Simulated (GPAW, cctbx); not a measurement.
## How far are the atoms of KNiF3 from free atoms?

Question: by how much does bonding change the X-ray structure factors of KNiF3, and what does a routine refinement make of it?

The structure was built from the perovskite structure type, with a starting volume within about 10 % of a database entry's, and then relaxed; it need not be the stable form. All numbers below are calculated.

## 1. Relax the structure

The density hangs on the geometry, so cell and atoms are relaxed first, with the symmetry held. The cutoff is set higher than for the density because stress converges slowly with plane waves.

Settings: GPAW 26.7.0, PBE, 900 eV, 4×4×4 k-points, Fermi–Dirac width 0.05 eV, spin-polarised, BFGS to 0.03 eV/Å.

```text
cell
1.0
     4.169143086    0.000000000    0.000000000
     0.000000000    4.169143086    0.000000000
     0.000000000    0.000000000    4.169143086
K Ni F
1 1 3
Direct
0.000000000 0.000000000 0.000000000
0.500000000 0.500000000 0.500000000
0.000000000 0.500000000 0.500000000
0.500000000 0.000000000 0.500000000
0.500000000 0.500000000 0.000000000
```

```console
$ OMP_NUM_THREADS=1 mpirun -n 4 gpaw python run.py > gpaw.log
```

```text
BFGS:    0      -24.644473        0.414856
BFGS:    1      -24.649824        0.394987
BFGS:    2      -24.672347        0.044143
BFGS:    3      -24.677895        0.003672
cell  4.0769 4.0769 4.0769  90.00 90.00 90.00
volume 67.761 A^3, largest force 0.000 eV/A, largest stress 0.04 GPa
```

After 3 steps the volume has changed by -6.5 % and the energy by -0.033 eV; the largest stress left is 0.04 GPa. It took 46 s on 4 cores of Arm Neoverse V2 (shared host), peak memory 1.1 GiB.

Relaxed structure: Pm-3m (no. 221), a = 4.0769 Å, b = 4.0769 Å, c = 4.0769 Å, α = 90.00°, β = 90.00°, γ = 90.00°.

| atom | mult. | x | y | z |
| --- | --- | --- | --- | --- |
| Ni1 | 1 | 1/2 | 1/2 | 1/2 |
| K1 | 1 | 0 | 0 | 0 |
| F1 | 3 | 0 | 1/2 | 1/2 |

## 2. The all-electron density

X-rays see the whole electron density, so the PAW density is rebuilt with its core regions. Subtracting spherical free atoms from the same code cancels the cores and leaves the deformation density Δρ, the part due to bonding.

Settings: PBE, 550 eV, 5×5×5 k-points, Fermi–Dirac width 0.05 eV, spin-polarised; primitive cell of 5 atoms.

```console
$ OMP_NUM_THREADS=1 mpirun -n 4 gpaw python run.py > gpaw.log
```

```text
|iter:   1|       0s |  -24.773783 | +0.01 |       |  +1.5027|
|iter:   2|       0s |  -24.570680 | -1.91 | -1.21 |  +1.5020|
|iter:   3|       1s |  -24.121791 | -1.03 | -1.24 |  +1.4129|
...
|iter:   9|       4s |  -24.400239c| -6.01 | -3.72 |  +2.0016|
|iter:  10|       5s |  -24.400240c| -6.95 | -4.21c|  +2.0002|
|iter:  11|       6s |  -24.400240c| -7.73c| -4.81c|  +1.9999|
```

```text
grid (48, 48, 48)  electrons 74.000  moved by bonding 1.364 e
deformation density beyond 0.5 A of the nuclei: max 0.586, min -0.968 e/A^3
atom        x       y       z   Voronoi charge  moment
Ni1    0.5000  0.5000  0.5000      0.262       1.76
K 2    0.0000  0.0000  0.0000      0.196      -0.00
F 3    0.0000  0.5000  0.5000     -0.152       0.07
F 4    0.5000  0.0000  0.5000     -0.152       0.07
F 5    0.5000  0.5000  0.0000     -0.152       0.07
mean inner potential of superposed free atoms 14.525 V
total magnetic moment 2.000 muB
```

Deformation density in a plane through the shortest contact of the Ni atom at the origin, in 0.01 e/Å³ (clipped at ±99); x from -1.6 to 3.6 Å, y from 2.4 down to -2.4 Å:

```text
 -2  -1   3  11   .   .  12   3  -1  -2  -2  -2  -2   0   4  11
 -1   0   4  15   .   .  14   5   0  -1  -2  -2  -2   0   6  13
 -2  -1   2   8  -2  -6  10   3  -1  -2  -1  -1  -2  -1   3  11
 -1  -2  -2   0   3   3   1  -2  -2  -1   0   0  -1  -2  -2   1
  3  -1  -4  -6 -16 -19  -7  -4  -2   2   5   5   2  -2  -5  -8
 10   2  -7   1   .   .   8  -8   1  10   .   .   9   0  -9  16
-13   5 -14 -77   .   . -99 -18   3  -2   .   .   5   1 -23 -99
 10   2  -7   1   .   .   8  -8   1  10   .   .   9   0  -9  16
  3  -1  -4  -6 -16 -19  -7  -4  -2   2   5   5   2  -2  -5  -8
 -1  -2  -2   0   3   3   1  -2  -2  -1   0   0  -1  -2  -2   1
 -2  -1   2   8  -2  -6  10   3  -1  -2  -1  -1  -2  -1   3  11
 -1   0   4  15   .   .  14   5   0  -1  -2  -2  -2   0   6  13
 -2  -1   3  11   .   .  12   3  -1  -2  -2  -2  -2   0   4  11
```

Atoms in or within 0.15 Å of the plane: Ni (0.0, 0.0), F (2.0, 0.0), F (0.0, 2.0), F (0.0, -2.0) Å. Dots mark points within about 0.45 Å of a nucleus; large values next to them are atomic features.

F gains most (-0.15 e) and Ni loses most (+0.26 e); F is the most electronegative element, but the order of the others doesn't follow electronegativity. Such charges fall far short of formal ones, since overlapping free atoms already put density on their neighbours. Along the shortest contact from the Ni atom at the map's origin, Ni–F at 2.04 Å, Δρ is -0.05 e/Å³ at the midpoint and highest, +0.09, 1.41 Å from Ni (points within 0.5 Å of a nucleus left out): density leaves the middle of this contact. At the midpoints of other shortest contacts it is -0.01 (K–F, 2.88 Å) and -0.03 (F–F, 2.88 Å) e/Å³. Point values carry grid noise of about 0.01 e/Å³. The cell's moment is 2.00 μB; the largest inside an atomic sphere is 1.76 μB. The run needed 11 iterations, 11 s.

## 3. From the density to structure factors

The Fourier components of Δρ, added to those of the free atoms, give the static X-ray structure factors; the Mott–Bethe relation turns them into the Fourier components V of the potential that fast electrons feel.

```text
static structure factors of the conventional cell: F in electrons, V (Mott-Bethe) in volts
   h  k  l      d  |F| table  |F| free   |F| DFT   change   |V| free  |V| DFT  change %
   0  1  0  4.0769    16.910    16.876    17.007    0.130     1.263    1.117    -11.6
   0  1  1  2.8828    30.471    30.477    30.251   -0.226     4.229    4.356      3.0
   1  1  1  2.3538    11.121    11.090    11.607    0.518     2.590    2.396     -7.5
   0  2  0  2.0385    50.751    50.524    51.050    0.527     6.598    6.450     -2.2
   0  2  1  1.8232    13.404    13.237    13.450    0.213     1.071    1.023     -4.5
   1  2  1  1.6644    24.607    24.532    24.633    0.100     2.524    2.505     -0.7
   0  2  2  1.4414    40.326    40.224    40.387    0.163     4.747    4.724     -0.5
   1  2  2  1.3590    11.071    10.980    11.134    0.154     0.877    0.858     -2.2
   0  3  0  1.3590    11.071    10.980    10.955   -0.025     0.877    0.880      0.4
   0  3  1  1.2892    21.278    21.245    21.236   -0.009     1.884    1.885      0.1
   1  3  1  1.2292     4.645     4.709     4.632   -0.077     1.358    1.366      0.6
   2  2  2  1.1769    34.089    34.088    34.182    0.093     3.739    3.731     -0.2
   0  3  2  1.1307     9.247     9.218     9.260    0.041     0.759    0.756     -0.5
   1  3  2  1.0896    19.074    19.056    19.121    0.064     1.521    1.516     -0.3
```

The largest X-ray change is +0.53 e on 020, 1.0 % of |F|. For electrons V goes as (Z − F)/g², so a change of F counts against Z − F, which is small at low angle and wherever the atoms' terms cancel: |V| of 010 moves by -11.6 % (1.26 to 1.12 V) against +0.8 % in |F|. The tabulated Hartree–Fock atoms differ from the free DFT atoms by up to 0.23 e, so the choice of reference atom matters too.

## 4. Refining ordinary atoms against data with bonding

Routine crystallography fits spherical atoms. To see the bias, intensities are simulated from tabulated atoms plus the DFT change ΔF, so that bonding alone can misfit (3118 reflections of the full sphere, merged to the counts below, to 0.45 Å, 1.5 % proportional noise plus counting noise, assumed isotropic U as listed, Δρ smeared by the mean U) and refined with cctbx over different ranges.

```
                    range  data      R1  GooF  U Ni1 (true 0.0101)  U K1 (true 0.0115)  U F1 (true 0.0141)  largest shift (Å)  Δρ max, min (e/Å³)
                 all data   111  0.0085  2.67               0.0102              0.0116              0.0140             0.0000         0.45, -0.63
 low resolution, d > 0.84    23  0.0058  3.05               0.0103              0.0120              0.0147             0.0000         0.11, -0.10
     high order, d < 0.75    79  0.0089  2.21               0.0101              0.0115              0.0139             0.0000         0.34, -0.52
occupancies free, d > 0.7    36  0.0065  3.23               0.0102              0.0118              0.0151             0.0000         0.13, -0.26
```

With all data GooF is 2.67, so the misfit of spherical atoms stands above the noise; the top residual peak lies 0.00 Å from Ni and 2.04 Å from F, on the atom. No U is off by more than 3 s.u. at low resolution. Symmetry fixes every coordinate, so the shifts are zero by construction. With Ni1 held at 1 and the scale free, the other occupancies refine to K1 0.999(0.005) and F1 1.018(0.007), within three s.u. of full.

## 5. Answer

Bonding moves 1.36 e in the primitive cell of KNiF3 and changes the structure factors of the conventional cell in the table above by at most 0.53 e (020, 1.0 %), and among reflections above 2 % of the strongest by up to 4.7 % (111). The shortest bond, Ni–F, has Δρ = -0.05 e/Å³ at its midpoint, a depletion. With all data GooF is 2.67, so the misfit of spherical atoms stands above the noise. Limits: static density, frozen cores, no spin–orbit coupling; a ferromagnetic start is the only order tried, and the real ground state may be antiferromagnetic or insulating; no Hubbard U on Ni.

[Outputs are excerpts: Python notices, other lines and further rows are left out; steps that failed or that the build refused (PBEsol, TPSS) are not shown.]

[Logs are printed without paths, hosts, clocks, repeated set-up lines and the standing remarks that a program may print on its own settings, such as how far it seeks lower states.]
